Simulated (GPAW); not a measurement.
**The basis that the transmission of a Pt chain with a Li atom on top of one atom needs**

Aim: T(E), conductance and thermopower of a Pt chain with a Li atom on top of one atom, and what cheaper settings cost in accuracy.

Program: GPAW 26.7.0. Level of theory: GPAW LCAO, PAW setups; Landauer transmission from Green's functions with principal layers (ASE), zero bias. Results are calculated unless marked as measured.

## 1. The structure

The cell holds 16 atoms: 15 Pt and 1 Li. Its edges and angles: a = 9.000 Å, b = 9.000 Å, c = 36.000 Å, α = 90.0°, β = 90.0°, γ = 90.0°. Regions: left lead, 7 atoms (7 Pt); channel, 2 atoms (1 Pt and 1 Li); right lead, 7 atoms (7 Pt). Vacuum lies along a and b. The structure is stacked along c, and the current runs across the ab planes.

## 2. GPAW, dzp

The script solves lead and junction separately, takes H and S in the orbital basis, and joins semi-infinite leads through their self-energies; the dzp basis is the working standard.

File run.py:

```python
import json
import numpy as np
from ase import Atoms
from ase.transport.calculators import TransportCalculator
from gpaw import GPAW, FermiDirac
from gpaw.lcao.tools import get_lcao_hamiltonian
from scipy.linalg import eigh

# The junction with lead layers at both ends, along the third cell vector
device = Atoms(
    ['Pt', 'Pt', 'Pt', 'Pt', 'Pt', 'Pt', 'Pt', 'Pt', 'Li', 'Pt', 'Pt', 'Pt', 'Pt', 'Pt', 'Pt', 'Pt'],
    positions=[
        [4.50000, 4.50000, 1.20000],
        [4.50000, 4.50000, 3.60000],
        [4.50000, 4.50000, 6.00000],
        [4.50000, 4.50000, 8.40000],
        [4.50000, 4.50000, 10.80000],
        [4.50000, 4.50000, 13.20000],
        [4.50000, 4.50000, 15.60000],
        [4.50000, 4.50000, 18.00000],
        [6.95800, 4.50000, 18.00000],
        [4.50000, 4.50000, 20.40000],
        [4.50000, 4.50000, 22.80000],
        [4.50000, 4.50000, 25.20000],
        [4.50000, 4.50000, 27.60000],
        [4.50000, 4.50000, 30.00000],
        [4.50000, 4.50000, 32.40000],
        [4.50000, 4.50000, 34.80000]],
    cell=[[9.0, 0.0, 0.0], [0.0, 9.0, 0.0], [0.0, 0.0, 36.0]],
    pbc=True)

# One principal layer of the lead: the first 5 atoms of the device
lead = Atoms(
    ['Pt', 'Pt', 'Pt', 'Pt', 'Pt'],
    positions=[
        [4.50000, 4.50000, 1.20000],
        [4.50000, 4.50000, 3.60000],
        [4.50000, 4.50000, 6.00000],
        [4.50000, 4.50000, 8.40000],
        [4.50000, 4.50000, 10.80000]],
    cell=[[9.0, 0.0, 0.0], [0.0, 9.0, 0.0], [0.0, 0.0, 12.0]],
    pbc=True)

settings = dict(mode='lcao', basis='dzp', xc='PBE', h=0.2,
                occupations=FermiDirac(0.1), maxiter=250,
                mixer=dict(beta=0.1, nmaxold=8, weight=100.0),
                convergence=dict(density=0.0001))
energies = np.arange(-3, 3 + 1e-9, 0.075)
eta = 0.0001
n1, n2 = 1, 1
# k and -k transmit alike, so half of the mesh across the current serves
mesh = [(i, j) for i in range(n1) for j in range(n2) if (i, j) <= (-i % n1, -j % n2)]
weights = np.array([1 if (i, j) == (-i % n1, -j % n2) else 2 for i, j in mesh]) / (n1 * n2)

# [... helper functions left out ...]
fermi_lead = ground_state(lead, (1, 1, 10), 'lead.txt')
fermi_device = ground_state(device, (1, 1, 2), 'device.txt')
# [... loop over the mesh left out, but for ...]
        # Shift the lead onto the potential of the device's first layer
        shift = ((H[:, 0, 0] - H0[:, 0, 0]) / S0[0, 0]).real.mean()
# [...]
kT = 8.617333e-5 * 77
bias = [0.1, 0.2, 0.5, 1.0, 1.5, 2.0]
# [... integrals and printing left out ...]
```

Started as:

```sh
OMP_NUM_THREADS=1 OPENBLAS_NUM_THREADS=1 python run.py
```

Output:

```text
basis functions: device 410, principal layer 135
Fermi level: lead -4.5367 eV, device -4.2195 eV; lead shifted by 0.0029 eV
largest coupling past the next layer 8.09e-06 eV, largest misfit of the first layer 0.110 eV
  E-E_F (eV)   T (one spin)  [channel counts left out]
    -3.000    2.9524e+00
    -2.925    2.9572e+00
    -2.850    2.9620e+00
    -2.775    2.9668e+00
    -2.700    2.9715e+00
    -2.625    2.9760e+00
    -2.550    2.9804e+00
    -2.475    2.9847e+00
    -2.400    2.9889e+00
    -2.325    2.9921e+00
    -2.250    2.9846e+00
    -2.175    2.6365e+00
    -2.100    2.7582e+00
    -2.025    2.9182e+00
    -1.950    2.9500e+00
    -1.875    2.9632e+00
[...]
2.475    9.9882e-01
     2.550    8.7108e-01
     2.625    9.7063e-01
     2.700    9.7712e-01
     2.775    9.7827e-01
     2.850    9.7785e-01
     2.925    9.7659e-01
     3.000    9.7471e-01
conductance at 77 K: 3.8166 G0 a cell; thermopower 0.3497 uV/K
current from the zero-bias T(E) at 0.1 V: 29.546 uA
current from the zero-bias T(E) at 0.2 V: 58.994 uA
current from the zero-bias T(E) at 0.5 V: 145.2 uA
current from the zero-bias T(E) at 1.0 V: 291.78 uA
current from the zero-bias T(E) at 1.5 V: 441.04 uA
current from the zero-bias T(E) at 2.0 V: 558.61 uA
```

The job ended after 2.3 min (1 thread of Intel Xeon Platinum 8488C (Sapphire Rapids), shared host; peak memory 1.4 GiB).

This step gave:

```
conductance                                    : 3.817 G₀
largest coupling past the next principal layer : 8.09e-6 eV
largest misfit of the first principal layer    : 0.1100 eV
shift that aligns the lead                     : 0.002930 eV
basis functions of the junction                : 410
basis functions of a principal layer           : 135
transmission at the Fermi level (one spin)     : 3.818
```

One spin. Table of transmission, zone mean by energy, zero at the Fermi level:

energy (eV), transmission, zone mean and a bar from the least value:
```
    -3.00       2.95 ###############
    -2.85       2.96 ###############
    -2.70       2.97 ###############
    -2.55       2.98 ###############
    -2.33       2.99 ###############
    -2.17       2.64 ############
    -2.02       2.92 ##############
    -1.88       2.96 ###############
    -1.73       2.98 ###############
    -1.57       2.95 ###############
    -1.35       3.95 ######################
    -1.20       4.44 #########################
    -1.05       4.87 ############################
    -0.90       5.08 ##############################
    -0.75       5.13 ##############################
    -0.60       5.07 ##############################
    -0.38       4.65 ###########################
    -0.23       3.91 #####################
    -0.07       3.86 #####################
     0.00       3.82 #####################
     0.07       3.75 ####################
     0.23       3.37 ##################
     0.38       2.99 ###############
     0.60       2.98 ###############
     0.75       1.00 #
     0.90       1.00 #
     1.05       1.00 #
     1.20       1.00 #
     1.35       1.00 #
     1.57       1.00 #
     1.73       1.00 #
     1.88       1.00 #
     2.02       1.00 #
     2.17       1.00 #
     2.33       1.00 #
     2.55       0.87 
     2.70       0.98 #
     2.85       0.98 #
     3.00       0.97 #
```

Not self-consistent under bias; the bias window is split evenly. The current through one cell, from the zero-bias transmission by bias:

```tsv
bias (V)	current through one cell, from the zero-bias transmission (mA)
0.100	0.0295
0.200	0.0590
0.500	0.145
1.000	0.292
1.500	0.441
2.000	0.559
```

The transmission of the three most open eigenchannels by energy, zero at the Fermi level:

```tsv
energy (eV)	channel 1	channel 2	channel 3
-3.00	0.999	0.992	0.961
-2.85	0.999	0.993	0.971
-2.70	0.999	0.994	0.979
-2.55	0.999	0.994	0.987
-2.33	0.999	0.998	0.995
-2.17	0.999	0.996	0.642
-2.02	0.999	0.996	0.923
-1.88	0.999	0.997	0.968
-1.73	0.999	0.997	0.980
-1.57	0.998	0.998	0.955
-1.35	0.998	0.996	0.995
-1.20	0.998	0.997	0.977
-1.05	0.998	0.998	0.980
-0.90	0.998	0.998	0.982
-0.75	0.998	0.998	0.984
-0.60	0.998	0.998	0.986
-0.38	0.999	0.997	0.988
-0.23	0.999	0.997	0.989
-0.07	0.999	0.997	0.990
0.00	0.998	0.997	0.991
0.07	0.998	0.997	0.991
0.23	0.998	0.997	0.991
0.38	0.998	0.997	0.991
0.60	0.998	0.997	0.989
0.75	0.998	1.3e-6	5.6e-7
0.90	0.998	1.4e-6	4.0e-11
1.05	0.998	1.4e-6	0
1.20	0.998	1.4e-6	0
1.35	0.998	1.4e-6	0
1.57	0.997	1.5e-6	0
1.73	0.997	1.5e-6	0
1.88	0.996	1.5e-6	0
2.02	0.996	1.6e-6	0
2.17	0.995	1.6e-6	0
2.33	0.996	1.6e-6	0
2.55	0.871	1.7e-6	0
2.70	0.977	1.7e-6	0
2.85	0.978	1.7e-6	0
3.00	0.975	1.8e-6	0
```

Couplings past the next layer reach 8.1e-6 eV, small enough to drop; the matrix elements of the cell's first layer differ from the bulk lead's by up to 0.11 eV. That layer keeps its own values in the calculation, and only beyond it is the lead taken as perfect. The Fermi levels of lead and junction count from different zeros of potential, one for each periodic cell; with both set to zero, the small remaining shift is what aligns them. Without spin-orbit coupling, which is large for these atoms, channel counts and T are those of the scalar-relativistic bands. By hand: G = 3.817 × 77.48 μS = 296 μS, a resistance of 3.38 kΩ; at 0.1 V a linear junction would pass 29.6 μA, and the integral over the bias window gives 29.5 μA.

## 3. Single-zeta polarised basis

One radial function a shell plus polarisation makes the matrices smaller; the question is what that costs.

Edit run.py of step 2 so:

```diff
@@ -43,3 +43,3 @@
 
-settings = dict(mode='lcao', basis='dzp', xc='PBE', h=0.2,
+settings = dict(mode='lcao', basis='szp(dzp)', xc='PBE', h=0.2,
                 occupations=FermiDirac(0.1), maxiter=250,
```

Output:

```text
basis functions: device 229, principal layer 75
Fermi level: lead -4.6629 eV, device -4.3031 eV; lead shifted by -0.0062 eV
largest coupling past the next layer 8.13e-06 eV, largest misfit of the first layer 0.132 eV
  E-E_F (eV)   T (one spin)  [channel counts left out]
    -3.000    2.9519e+00
    -2.925    2.9556e+00
    -2.850    2.9603e+00
    -2.775    2.9657e+00
    -2.700    2.9712e+00
    -2.625    2.9762e+00
    -2.550    2.9805e+00
    -2.475    2.9843e+00
    -2.400    2.9879e+00
    -2.325    2.9912e+00
    -2.250    2.9915e+00
    -2.175    2.9458e+00
    -2.100    2.1427e+00
    -2.025    2.8663e+00
    -1.950    2.9352e+00
    -1.875    2.9568e+00
[...]
2.475    9.9838e-01
     2.550    5.2203e-01
     2.625    9.6252e-01
     2.700    9.7496e-01
     2.775    9.7700e-01
     2.850    9.7679e-01
     2.925    9.7556e-01
     3.000    9.7361e-01
conductance at 77 K: 3.8248 G0 a cell; thermopower 0.3718 uV/K
current from the zero-bias T(E) at 0.1 V: 29.602 uA
current from the zero-bias T(E) at 0.2 V: 59.079 uA
current from the zero-bias T(E) at 0.5 V: 145.17 uA
current from the zero-bias T(E) at 1.0 V: 293.27 uA
current from the zero-bias T(E) at 1.5 V: 432.41 uA
current from the zero-bias T(E) at 2.0 V: 549.69 uA
```

The job ended after 95 s (1 thread; peak memory 1.4 GiB).

Numbers from this step:

```yaml
conductance: 3.825 G₀
largest_coupling_past_the_next_principal_layer: 8.13e-6 eV
largest_misfit_of_the_first_principal_layer: 0.1320 eV
shift_that_aligns_the_lead: -0.006223 eV
basis_functions_of_the_junction: 229
basis_functions_of_a_principal_layer: 75
transmission_at_the_fermi_level_one_spin: 3.827
```

One spin. The transmission, zone mean by energy, zero at the Fermi level:

energy (eV), transmission, zone mean and a bar from the least value:
```
  -3.0000       2.95 ##############
  -2.7750       2.97 ##############
  -2.4750       2.98 ##############
  -2.2500       2.99 ###############
  -2.0250       2.87 ##############
  -1.7250       2.97 ##############
  -1.5000       2.98 ##############
  -1.2750       3.93 #####################
  -0.9750       4.95 #############################
  -0.7500       5.14 ##############################
  -0.5250       5.13 ##############################
  -0.2250       3.91 #####################
   0.0000       3.83 #####################
   0.2250       3.35 #################
   0.5250       2.98 ##############
   0.7500       1.00 
   0.9750       1.00 
   1.2750       1.00 
   1.5000       1.00 
   1.7250       1.00 
   2.0250       1.00 
   2.2500       0.99 
   2.4750       1.00 
   2.7750       0.98 
   3.0000       0.97
```

Not self-consistent under bias; the bias window is split evenly. Table of current through one cell, from the zero-bias transmission by bias:

```tsv
bias (V)	current through one cell, from the zero-bias transmission (mA)
0.100	0.0296
0.200	0.0591
0.500	0.145
1.000	0.293
1.500	0.432
2.000	0.550
```

The transmission of the three most open eigenchannels by energy, zero at the Fermi level:

```tsv
energy (eV)	channel 1	channel 2	channel 3
-3.00	0.998	0.993	0.961
-2.85	0.998	0.992	0.969
-2.70	0.998	0.994	0.979
-2.55	0.999	0.995	0.987
-2.33	0.999	0.997	0.995
-2.17	0.999	0.996	0.951
-2.02	0.999	0.996	0.871
-1.88	0.999	0.997	0.961
-1.73	0.999	0.997	0.978
-1.57	0.998	0.998	0.985
-1.35	0.998	0.996	0.990
-1.20	0.998	0.997	0.975
-1.05	0.998	0.998	0.979
-0.90	0.998	0.998	0.983
-0.75	0.999	0.998	0.985
-0.60	0.999	0.998	0.987
-0.38	0.999	0.998	0.988
-0.23	0.999	0.997	0.989
-0.07	0.998	0.996	0.991
0.00	0.998	0.996	0.992
0.07	0.998	0.996	0.992
0.23	0.997	0.996	0.991
0.38	0.996	0.996	0.992
0.60	0.996	0.994	0.982
0.75	0.998	5.4e-7	3.7e-9
0.90	0.998	5.4e-7	7.4e-12
1.05	0.998	5.5e-7	0
1.20	0.998	5.6e-7	0
1.35	0.997	5.7e-7	0
1.57	0.997	5.8e-7	0
1.73	0.996	5.9e-7	0
1.88	0.996	5.9e-7	0
2.02	0.995	6.0e-7	0
2.17	0.995	6.1e-7	0
2.33	0.995	6.2e-7	0
2.55	0.522	6.1e-7	1.7e-12
2.70	0.975	6.4e-7	0
2.85	0.977	6.5e-7	0
3.00	0.974	6.6e-7	0
```

The conductance, 3.82 G₀, lies 0.2 % above that of the dzp run.

## 4. Minimal basis

The minimal basis is the cheapest rung: no second zeta and no polarisation.

Edit run.py of step 3 so:

```diff
@@ -43,3 +43,3 @@
 
-settings = dict(mode='lcao', basis='szp(dzp)', xc='PBE', h=0.2,
+settings = dict(mode='lcao', basis='sz(dzp)', xc='PBE', h=0.2,
                 occupations=FermiDirac(0.1), maxiter=250,
```

Output:

```text
basis functions: device 181, principal layer 60
Fermi level: lead -4.6766 eV, device -4.2891 eV; lead shifted by -0.0065 eV
largest coupling past the next layer 8.11e-06 eV, largest misfit of the first layer 0.141 eV
  E-E_F (eV)   T (one spin)  [channel counts left out]
    -3.000    2.9643e+00
    -2.925    2.9683e+00
    -2.850    2.9728e+00
[...]
2.925    9.7483e-01
     3.000    9.7322e-01
conductance at 77 K: 3.8055 G0 a cell; thermopower 0.4573 uV/K
current from the zero-bias T(E) at 0.1 V: 29.446 uA
current from the zero-bias T(E) at 0.2 V: 58.742 uA
current from the zero-bias T(E) at 0.5 V: 144.02 uA
current from the zero-bias T(E) at 1.0 V: 294.22 uA
current from the zero-bias T(E) at 1.5 V: 435.29 uA
current from the zero-bias T(E) at 2.0 V: 556.38 uA
```

It took 98 s on 1 thread; peak memory 1.3 GiB.

Numbers from this step:

```yaml
conductance: 3.806 G₀
largest_coupling_past_the_next_principal_layer: 8.11e-6 eV
largest_misfit_of_the_first_principal_layer: 0.1407 eV
shift_that_aligns_the_lead: -0.006457 eV
basis_functions_of_the_junction: 181
basis_functions_of_a_principal_layer: 60
transmission_at_the_fermi_level_one_spin: 3.808
```

One spin. Transmission, zone mean against energy, zero at the Fermi level:

```tsv
energy (eV)	transmission, zone mean
-3.0000	2.96
-2.7750	2.98
-2.4750	2.99
-2.2500	2.94
-2.0250	2.94
-1.7250	2.98
-1.5000	3.81
-1.2750	3.94
-0.9750	5.17
-0.7500	5.30
-0.6750	5.30
-0.5250	5.26
-0.2250	3.92
0.0000	3.81
0.2250	3.25
0.5250	2.97
0.7500	0.998
0.9750	0.998
1.2750	0.998
1.5000	0.997
1.7250	0.997
2.0250	0.996
2.2500	0.998
2.4750	0.935
2.7750	0.977
3.0000	0.973
```

The conductance, 3.81 G₀, lies 0.3 % below that of the dzp run.

## 5. LDA in the dzp basis: xc = "LDA"

Back in the dzp basis, the functional changes from PBE to LDA, to set the spread between functionals beside that between bases.

Edit run.py of step 4 so:

```diff
@@ -43,3 +43,3 @@
 
-settings = dict(mode='lcao', basis='sz(dzp)', xc='PBE', h=0.2,
+settings = dict(mode='lcao', basis='dzp', xc='LDA', h=0.2,
                 occupations=FermiDirac(0.1), maxiter=250,
```

Output:

```text
basis functions: device 410, principal layer 135
Fermi level: lead -4.8574 eV, device -4.5391 eV; lead shifted by 0.0065 eV
largest coupling past the next layer 8.32e-06 eV, largest misfit of the first layer 0.115 eV
  E-E_F (eV)   T (one spin)  [channel counts left out]
    -3.000    2.9560e+00
    -2.925    2.9607e+00
    -2.850    2.9650e+00
[...]
2.925    9.7535e-01
     3.000    9.7410e-01
conductance at 77 K: 3.838 G0 a cell; thermopower 0.3087 uV/K
current from the zero-bias T(E) at 0.1 V: 29.716 uA
current from the zero-bias T(E) at 0.2 V: 59.35 uA
current from the zero-bias T(E) at 0.5 V: 146.48 uA
current from the zero-bias T(E) at 1.0 V: 297.01 uA
current from the zero-bias T(E) at 1.5 V: 446.98 uA
current from the zero-bias T(E) at 2.0 V: 564.41 uA
```

The job ended after 2.4 min (1 thread; peak memory 1.4 GiB).

This step gave:

```
conductance                                    : 3.838 G₀
largest coupling past the next principal layer : 8.32e-6 eV
largest misfit of the first principal layer    : 0.1154 eV
shift that aligns the lead                     : 0.006506 eV
basis functions of the junction                : 410
basis functions of a principal layer           : 135
transmission at the Fermi level (one spin)     : 3.839
```

The conductance, 3.84 G₀, lies 0.6 % above that of the dzp run.

## 6. The ladder

Times are for 1 thread of Intel Xeon Platinum 8488C (Sapphire Rapids), shared host. The runs compared:

```tsv
no.	run	conductance (G₀)	time	memory (GiB)
1	dzp	3.817	2.3 min	1.4
2	szp	3.825	95 s	1.4
3	sz	3.806	98 s	1.3
4	dzp LDA	3.838	2.4 min	1.4
```

## 7. The levels side by side

The curves are compared point by point over the common energies.

This step: comparison of transmission and cost over codes and levels (GPAW 26.7.0).

Ladder, by row:

```tsv
step	code	T at the Fermi level (sum over the listed spins)	conductance (G0)	r.m.s. T(E) from the first	wall time (s)	peak memory (GiB)	threads
dzp	GPAW	3.818	3.817	0	139.2	1.43	1
szp	GPAW	3.827	3.825	0.2296	95.22	1.37	1
sz	GPAW	3.808	3.806	0.278	97.5	1.3	1
dzp-LDA	GPAW	3.839	3.838	0.1448	141.5	1.44	1
```

Transmission, zone mean, sum over the listed spins against energy, zero at the Fermi level:

```tsv
energy (eV)	dzp	szp	sz	dzp-LDA
-3.000	2.95	2.95	2.96	2.96
-2.475	2.98	2.98	2.99	2.99
-2.025	2.92	2.87	2.94	2.92
-1.575	2.95	2.98	2.99	4.15
-1.500	3.09	2.98	3.81	3.17
-0.975	4.98	4.95	5.17	4.96
-0.750	5.13	5.14	5.30	5.15
-0.675	5.11	5.14	5.30	5.14
-0.525	5.03	5.13	5.26	5.08
0.000	3.82	3.83	3.81	3.84
0.525	2.99	2.98	2.97	2.99
0.975	0.998	0.998	0.998	0.998
1.500	0.997	0.997	0.997	0.997
2.025	0.996	0.995	0.996	0.995
2.475	0.999	0.998	0.935	0.995
3.000	0.975	0.974	0.973	0.974
```

(Continued in part 2 of 2.)

[Logs are printed without paths, hosts, clocks, repeated set-up lines and the standing remarks that a program may print on its own settings, such as how far it seeks lower states.]

[Hosts, paths, dates, database ids (printed as entryN), source tags and the programs' standing remarks are cut or masked in the printed files.]
